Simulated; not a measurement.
**C(110) slab, H on the bottom face, stepped (132 atoms): a short ab initio trajectory**

Wanted: a short trajectory of C(110) slab, H on the bottom face, stepped (132 atoms) with its pair distributions.

Calculated with an electronic-structure code; Kohn-Sham DFT, PBE+D3(BJ), PAW (set soft_2), plane waves.

### Step 1. The starting structure

The cell holds 132 atoms: 108 C and 24 H. Cell: a = 10.089 Å, b = 10.701 Å, c = 15.934 Å, α = 90.0°, β = 90.0°, γ = 90.0°. It derives from C (diamond-structure). Diamond-structure C (a = 3.567 Å), (110) slab of 5 atomic planes, 4 x 3 surface cells, H on the broken bonds of the bottom face, 10 Å of vacuum; the top repeat layer removed from part of the cell (two steps); displaced by a Gaussian of 0.02 Å. Regions: slab, 108 atoms (108 C); hydrogen, 24 atoms (24 H). Vacuum lies along c.

Before any run, some limits are plain. The main run has no spin polarisation, so any moments at edges, vacancies or dangling bonds can't form in it. Sampling is at Γ alone, for a cell whose shortest periodic width is 10 Å.

### Step 2. Single point at the start

A single point comes first, to see the forces before anything moves.

Contents of input.yaml:

```yaml
crystal:
  lattice:
    - [10.089, 0.0, 0.0]
    - [0.0, 10.701, 0.0]
    - [0.0, 0.0, 15.93448]
  atoms:
    - { symbol: C, position: [0.87196, 0.17091, 0.37053] }
    - { symbol: C, position: [0.00066, 0.08152, 0.36931] }
    - { symbol: C, position: [0.99597, 0.00215, 0.44895] }
    - { symbol: C, position: [0.87532, 0.25287, 0.44927] }
    - { symbol: C, position: [0.87518, 0.16563, 0.52638] }
    - { symbol: C, position: [1.0e-05, 0.08638, 0.52766] }
    - { symbol: C, position: [0.99995, 0.00031, 0.60561] }
    - { symbol: C, position: [0.87378, 0.24838, 0.60629] }
    - { symbol: C, position: [0.00032, 0.08581, 0.68633] }
    - { symbol: C, position: [0.12707, 0.16596, 0.37165] }
    - { symbol: C, position: [0.24739, 0.08544, 0.3705] }
    - { symbol: C, position: [0.24824, 0.00488, 0.44971] }
    - { symbol: C, position: [0.12365, 0.25338, 0.44828] }
    - { symbol: C, position: [0.12511, 0.1655, 0.52836] }
    - { symbol: C, position: [0.24883, 0.08587, 0.5272] }
    - { symbol: C, position: [0.25214, 0.0017, 0.60834] }
    - { symbol: C, position: [0.12606, 0.24864, 0.60722] }
    - { symbol: C, position: [0.12351, 0.16621, 0.68903] }
    - { symbol: C, position: [0.24825, 0.08572, 0.68619] }
    - { symbol: C, position: [0.87288, 0.5008, 0.37114] }
    - { symbol: C, position: [0.99983, 0.41706, 0.37004] }
    - { symbol: C, position: [0.99867, 0.33538, 0.44534] }
    - { symbol: C, position: [0.87724, 0.5826, 0.44841] }
    - { symbol: C, position: [0.87348, 0.50076, 0.52744] }
    - { symbol: C, position: [0.99795, 0.41811, 0.53061] }
    - { symbol: C, position: [0.99698, 0.33653, 0.60607] }
    - { symbol: C, position: [0.87437, 0.58664, 0.60652] }
    - { symbol: C, position: [0.9993, 0.41456, 0.68609] }
    - { symbol: C, position: [0.37422, 0.16702, 0.36792] }
    - { symbol: C, position: [0.49886, 0.08114, 0.37166] }
    - { symbol: C, position: [0.49842, 0.99658, 0.44843] }
    - { symbol: C, position: [0.37267, 0.2531, 0.449] }
    [... 94 atom lines left out ...]
    - { symbol: H, position: [0.62863, 0.5604, 0.31571] }
    - { symbol: H, position: [0.7508, 0.35621, 0.31312] }
    - { symbol: H, position: [0.37406, 0.88824, 0.31326] }
    - { symbol: H, position: [0.49747, 0.69003, 0.31447] }
    - { symbol: H, position: [0.62245, 0.89497, 0.31342] }
    - { symbol: H, position: [0.75212, 0.69333, 0.31347] }
kpoints:
  mp_grid: { grid: [1, 1, 1] }
hamiltonian:
  xc: pbe
  dispersion: d3bj
scf:
  occupations: { method: gaussian, width: 0.05 }
output:
  forces: true
```

On the command line:

```console
dft run input.yaml --threads 4 --pin off --max-ram 8192MiB --backend cpu --events-out ev --progress --plain --runs-dir out
```

Numbers of over 12 decimals in the logs are rounded to 6 here.

Log:

```text
Engine: dft, aarch64-unknown-linux-gnu
Pseudopotentials: kind: paw
Pseudopotential: C, paw, valence charge 4, recommended cutoff 420 eV (normal), C.paw
Pseudopotential: H, paw, valence charge 1, recommended cutoff 420 eV (normal), H.paw
[... 5 lines on functional and potentials left out ...]
Crystal: 132 atoms, lattice volume = 1720.325 Å³
Basis set: ecut = 420 eV, 33671 PW (Γ), exchange–correlation on 144×144×216 points (8 copies of the dense FFT grid, shifted against one another)
Bands: 360, of which v1, the nominal top of the filled ones, is band 228 counted from 1 (227 counted from 0)
Symmetry: 1 space group operations
Space group: P1 (ITA 1), of the structure as read, at distance tolerance 1.2e-4 Å
k-points: 1
[... 5 lines on functional and potentials left out ...]
Initial density: superposition of atomic densities (neutral atoms: chi_scale 0, normalization atom), corrected by the library's trained network
Initial wavefunctions: pseudopotential atomic-orbital guess
Functional: x = pbe(κ = 0.804, μ = 0.219515), c = pbe(β = 0.066725)
SCF iter   1: F=—  HF=-27436.812377 eV  |F-HF|=—  |Δ(HF+E_count)|=         —  Δρ=1.60e-2  dr2=3.03e1  ethr=1.77e-3  ⟨swp⟩=7.0  Hψ=1875  notcnv=0  defer=107
preconditioner: auto → LDOS  [metal: Δε(μ)=0.020 eV  Ē_g=15.167 eV  σ=0.050 eV  W_gap=0.22  n_scr=302 (ndim 8)  ℏωp=19.1 eV  f_vac=0.491  D(μ)=56.71/eV (n_scr^D=410)  β→1.0]
SCF iter   2: F=—  HF=-27435.271342 eV  |F-HF|=—  |Δ(HF+E_count)|=    1.54e0  Δρ=8.81e-3  dr2=3.63e0  ethr=1.77e-3  ⟨swp⟩=2.0  Hψ=425  notcnv=0  defer=124
SCF iter   3: F=—  HF=-27434.915287 eV  |F-HF|=—  |Δ(HF+E_count)|=   3.56e-1  Δρ=5.12e-3  dr2=1.32e0  ethr=7.97e-4  ⟨swp⟩=2.0  Hψ=397  notcnv=0  defer=124
SCF iter   4: F=—  HF=-27434.804265 eV  |F-HF|=—  |Δ(HF+E_count)|=   1.11e-1  Δρ=3.02e-3  dr2=5.37e-1  ethr=2.89e-4  ⟨swp⟩=2.0  Hψ=466  notcnv=0  defer=28
automatic band count: iteration 4 solves 264 bands in place of 360: the levels show a gap, and the empty bands left out lie too high to hold charge; the band table lists the bands solved (type scf.n_extra_bands for more)
SCF iter   5: F=—  HF=-27434.740988 eV  |F-HF|=—  |Δ(HF+E_count)|=   6.33e-2  Δρ=1.97e-3  dr2=1.93e-1  ethr=1.18e-4  ⟨swp⟩=2.0  Hψ=366  notcnv=0  defer=28
SCF iter   6: F=—  HF=-27434.723572 eV  |F-HF|=—  |Δ(HF+E_count)|=   1.74e-2  Δρ=1.25e-3  dr2=5.79e-2  ethr=4.24e-5  ⟨swp⟩=2.0  Hψ=336  notcnv=0  defer=28
SCF iter   7: F=—  HF=-27434.719889 eV  |F-HF|=—  |Δ(HF+E_count)|=   3.68e-3  Δρ=6.98e-4  dr2=1.37e-2  ethr=1.27e-5  ⟨swp⟩=2.0  Hψ=427  notcnv=0  defer=28
SCF iter   8: F=—  HF=-27434.718947 eV  |F-HF|=—  |Δ(HF+E_count)|=   9.43e-4  Δρ=4.14e-4  dr2=4.92e-3  ethr=3.01e-6  ⟨swp⟩=2.0  Hψ=485  notcnv=0  defer=28
SCF iter   9: F=—  HF=-27434.718675 eV  |F-HF|=—  |Δ(HF+E_count)|=   2.72e-4  Δρ=2.11e-4  dr2=1.19e-3  ethr=1.08e-6  ⟨swp⟩=2.0  Hψ=361  notcnv=0  defer=28
SCF iter  10: F=—  HF=-27434.718664 eV  |F-HF|=—  |Δ(HF+E_count)|=   1.02e-5  Δρ=1.19e-4  dr2=3.55e-4  ethr=2.61e-7  ⟨swp⟩=2.0  Hψ=392  notcnv=0  defer=28
SCF iter  11: F=—  HF=-27434.718681 eV  |F-HF|=—  |Δ(HF+E_count)|=   1.62e-5  Δρ=8.14e-5  dr2=1.77e-4  ethr=7.79e-8  ⟨swp⟩=2.0  Hψ=447  notcnv=0  defer=28
SCF iter  12: F=—  HF=-27434.718630 eV  |F-HF|=—  |Δ(HF+E_count)|=   5.08e-5  Δρ=4.99e-5  dr2=7.48e-5  ethr=3.87e-8  ⟨swp⟩=2.0  Hψ=391  notcnv=0  defer=28
SCF iter  13: F=—  HF=-27434.721505 eV  |F-HF|=—  |Δ(HF+E_count)|=   2.88e-3  Δρ=2.96e-5  dr2=2.99e-5  ethr=1.64e-8  ⟨swp⟩=2.0  Hψ=332  notcnv=0  defer=28
SCF iter  14: F=—  HF=-27434.721510 eV  |F-HF|=—  |Δ(HF+E_count)|=   5.11e-6  Δρ=1.88e-5  dr2=1.18e-5  ethr=6.55e-9  ⟨swp⟩=2.0  Hψ=260  notcnv=0  defer=28
SCF iter  15: F=—  HF=-27434.721513 eV  |F-HF|=—  |Δ(HF+E_count)|=   2.44e-6  Δρ=1.28e-5  dr2=5.52e-6  ethr=2.60e-9  ⟨swp⟩=2.0  Hψ=332  notcnv=0  defer=28
SCF iter  16: F=—  HF=-27434.721512 eV  |F-HF|=—  |Δ(HF+E_count)|=   4.39e-7  Δρ=7.61e-6  dr2=1.93e-6  ethr=1.21e-9  ⟨swp⟩=2.0  Hψ=334  notcnv=0  defer=28
SCF iter  17: F=—  HF=-27434.721514 eV  |F-HF|=—  |Δ(HF+E_count)|=   1.61e-6  Δρ=4.79e-6  dr2=8.03e-7  ethr=4.23e-10  ⟨swp⟩=2.0  Hψ=426  notcnv=0  defer=28
SCF iter  18: F=—  HF=-27434.721514 eV  |F-HF|=—  |Δ(HF+E_count)|=   3.00e-7  Δρ=3.07e-6  dr2=3.28e-7  ethr=1.76e-10  ⟨swp⟩=2.0  Hψ=427  notcnv=0  defer=28
SCF iter  19: F=—  HF=-27434.721514 eV  |F-HF|=—  |Δ(HF+E_count)|=   1.16e-8  Δρ=1.74e-6  dr2=1.00e-7  ethr=7.20e-11  ⟨swp⟩=2.0  Hψ=324  notcnv=0  defer=28
SCF iter  20: F=-27434.721514 eV  HF=-27434.721514 eV  |F-HF|=1.46e-8  |Δ(HF+E_count)|=   6.13e-8  Δρ=9.97e-7  dr2=2.94e-8  ethr=2.19e-11  ⟨swp⟩=3.0  Hψ=720  notcnv=0
SCF 1 converged in 20 iterations: F = -27434.721514 eV  dr2 = 2.94e-8
  greatest PAW one-centre occupation: 0.669 electrons in one spin orbital (limit 2), on the C atom at site 27 (counted from 0), in its partial waves of l = 0
SCF converged after 20 iterations
Free energy (F): -27434.721514 eV
Harris-Foulkes:  -27434.721514 eV  (|F-HF|=1.46e-8)
Internal energy: -27434.645702 eV  (E = F + TS)
E sigma→0 (E₀):  -27434.683608 eV
Entropy (-TS):   -0.075812 eV (-0.574 meV/atom)
Fermi energy:    2.349551 eV
--- Per-component energies (eV) ---
  E_band       = -2973.566778
  E_kinetic    = 10114.576007
  E_local      = -181848.349192  (includes V_loc(G=0)·N_el)
  E_nonlocal   = 2924.988225
  E_hartree    = 86637.848294
  E_xc         = -5412.601993
  E_vxc        = -6721.646394  (∫ρ·V_xc dr)
  E_paw        = -10715.746407  (= ΣΔE_a)
  E_vpaw       = -718.790343  (= ΣTr[D̂ρ^β])
  E_aug_tail   = -0.032464  (compensation charges beyond the density's cutoff)
  E_ewald      = 70881.580262
  E_disp       = -16.908434  (pairwise vdW)
  E_smearing   = -0.075812  (= −TS)
  E_closure    = -0.000000  (closes the sum)
  Σ components = -27434.721514   (vs F -27434.721514, Δ=0.00e0)
--- Forces (eV/Å), atoms counted from 1 ---
  atom   1  C      1.21912653    -2.84051409     0.08870857
  atom   2  C     -0.66263911     2.72701310     1.08216123
  atom   3  C      1.54451713    -0.86605558    -0.35894083
  atom   4  C     -0.29617042    -0.18916833    -0.84470683
  atom   5  C      0.03045693     1.07853051     1.39389446
  atom   6  C     -0.11193431    -0.54960116    -0.37798212
  atom   7  C     -1.23133556    -0.59643211     2.26528464
  atom   8  C      0.65861082     2.18205191    -0.75066054
  atom   9  C      2.65014566     2.93462016    -1.95884977
  atom  10  C     -1.63847803     0.01322905    -1.33088357
  atom  11  C      1.31258205     0.39477719    -0.19842733
  atom  12  C      0.49483018    -2.15372373    -0.36929888
  atom  13  C      0.75608993    -0.93983922     0.17833883
  atom  14  C     -0.67091931     1.11929296    -0.26400521
[...]
atom 131  H      0.20101656    -0.65830997     0.37776868
  atom 132  H     -0.26671125     0.12275726    -0.15329267
  max |Σ_I F_I| component: 6.67e-5 eV/Å
```

It took 39 s on 4 threads of Arm Neoverse N1, shared host; peak memory 1.9 GiB.

The column dr2 measures how far the density is from self-consistency, as an energy; F and HF (Harris–Foulkes) agree once it is small.

Read from the output:

| Item | Value |
| --- | --- |
| free energy | -27434.7215 eV |
| free energy per atom | -207.8388 eV/atom |
| SCF cycles | 20 |
| r.m.s. force component | 1.462 eV/Å |
| longest force | 6.579 eV/Å |
| Fermi energy | 2.35 eV |

The r.m.s. force component of 1.5 eV/Å sets the starting point.

Neighbours are counted within 1.85 Å (C-C), 1.34 Å (C-H).

Length of the force by element and coordination:

| element | coordination | atoms | mean length of the force (eV/Å) | spread | least | most |
| --- | --- | --- | --- | --- | --- | --- |
| C | all | 108 | 2.38 | 1.41 | 0.233 | 6.58 |
| C | 2 | 6 | 4.85 | 0.291 | 4.41 | 5.33 |
| C | 3 | 18 | 3.91 | 1.66 | 1.17 | 6.58 |
| C | 4 | 84 | 1.87 | 0.867 | 0.233 | 5.40 |
| H | all | 24 | 0.810 | 0.589 | 0.159 | 2.83 |

(Continued in part 2 of 3.)

[Logs are printed without paths, hosts, clocks, repeated set-up lines and the standing remarks that a program may print on its own settings, such as how far it seeks lower states.]

[Hosts, paths, dates, database ids (printed as entryN), source tags and the programs' standing remarks are cut or masked in the printed files.]
